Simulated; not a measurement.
Computed results, one entry a study.

### Ab initio dynamics of molten SrI2 (135 atoms)

The cell holds 135 atoms: 45 Sr and 90 I. Cell: a = 18.535 Å, b = 18.535 Å, c = 18.535 Å, α = 90.0°, β = 90.0°, γ = 90.0°. 135 atoms (45 Sr, 90 I) packed at random in a cube at 4.01 g/cm^3 and pushed apart as soft spheres, cations and anions kept from their own kind; a start for melting by ab initio MD, not an equilibrated structure. The density is the measured one of the melt at 900 K (4.0065 g/cm^3).

* method: Kohn-Sham DFT, PBE+D3(BJ), PAW (set soft_2, large core), plane waves
* program: unnamed code
* settings of one run: cutoff 420 eV, 1×1×1 k-mesh, Fermi-Dirac occupations, smearing width 0.078 eV, threads 32, repeats 1×1×1
* cost: 5 runs, 22 min in all on 1 × NVIDIA GB200 with 32 threads of Arm Neoverse V2, shared host (the runs of this entry)
* notes: One k-point samples the zone, so gaps and level spacings can miss the band edges. The program’s warnings: datasets by core. Liquid at 900 K: the slope of the later half of the mean square displacement gives diffusion coefficients of about 2.2e-5 cm²/s (I); over so short a run these are rough. The highest filled and lowest empty levels differ by 2.13 eV (at Γ alone); a semilocal functional tends to put such gaps too low. In a disordered cell it changes from sample to sample and from frame to frame. The pressure of a single frame lacks the kinetic term, about 0.26 GPa here. Spin–orbit coupling is left out, which matters for the levels of the heavy elements.
* mean temperature, second half (liquid at 900 K): 901.6 K
* temperature swing, second half (liquid at 900 K): 68.42 K
* mean pressure, second half (liquid at 900 K): -0.0345 GPa
* slope of the conserved energy against time, by least squares (liquid at 900 K): -0.0009 meV/atom/ps
* free energy per atom: -4628.3010 eV/atom
* pressure: -0.4312 GPa
* r.m.s. force component: 0.4797 eV/Å
* spacing of highest filled and lowest empty level: 2.128 eV
* wall time of the 5 DFT runs: 22 min

Melting at 1350 K: by the end of the lags followed (0.32 ps), the least mobile element has a mean square displacement of 0.71 Å², too little over such short lags to show that the memory of the start is lost. Liquid at 900 K: by the end of the lags followed (1.53 ps), the least mobile element has a mean square displacement of 2.3 Å².

## Liquid Bi55.9Pb44.1 (127 atoms) by DFT dynamics

The cell holds 127 atoms: 71 Bi and 56 Pb. Its edges and angles: a = 16.074 Å, b = 16.074 Å, c = 16.074 Å, α = 90.0°, β = 90.0°, γ = 90.0°. 127 atoms (71 Bi, 56 Pb) packed at random in a cube at 10.6 g/cm^3 and pushed apart as soft spheres; a start for melting by ab initio MD, not an equilibrated structure.

* method: Kohn-Sham DFT, PBE, PAW (set soft_2), plane waves
* program: unnamed code
* settings of one run: cutoff 420 eV, 1×1×1 k-mesh, Fermi-Dirac occupations, smearing width 0.05 eV, threads 32, repeats 1×1×1
* cost: 5 runs, 22 min in all on 1 × NVIDIA GB200 with 32 threads of Arm Neoverse V2, shared host (the runs of this entry)
* notes: One k-point samples the zone, so gaps and level spacings can miss the band edges. 13 levels are partly filled, by over 2 % (at Γ alone), as in a metal. The pressure of 2.2 GPa is that of one thermal frame at a volume set beforehand, without the kinetic term. The electron count is odd and the run has no spin polarisation, so levels at the top are partly filled by construction. Only the Γ point is sampled, in a cell whose shortest periodic width is 16 Å, which is coarse for a cell with partly filled levels. No spin–orbit coupling is included, so levels derived from the heavy atoms are approximate.
* mean temperature, second half (liquid at 400 K): 397.3 K
* temperature swing, second half (liquid at 400 K): 26.22 K
* mean pressure, second half (liquid at 400 K): 2.568 GPa
* slope of the conserved energy against time, by least squares (liquid at 400 K): -0.0023 meV/atom/ps
* free energy per atom: -12180.3062 eV/atom
* pressure: 2.17 GPa
* r.m.s. force component: 0.2786 eV/Å
* wall time of the 5 DFT runs: 22 min

Melting at 600 K: by the end of the lags followed (0.41 ps), the least mobile element has a mean square displacement of 0.31 Å², too little over such short lags to show that the memory of the start is lost. Liquid at 400 K: by the end of the lags followed (1.57 ps), the least mobile element has a mean square displacement of 0.96 Å².

[Hosts, paths, dates, database ids (printed as entryN), source tags and the programs' standing remarks are cut or masked in the printed files.]
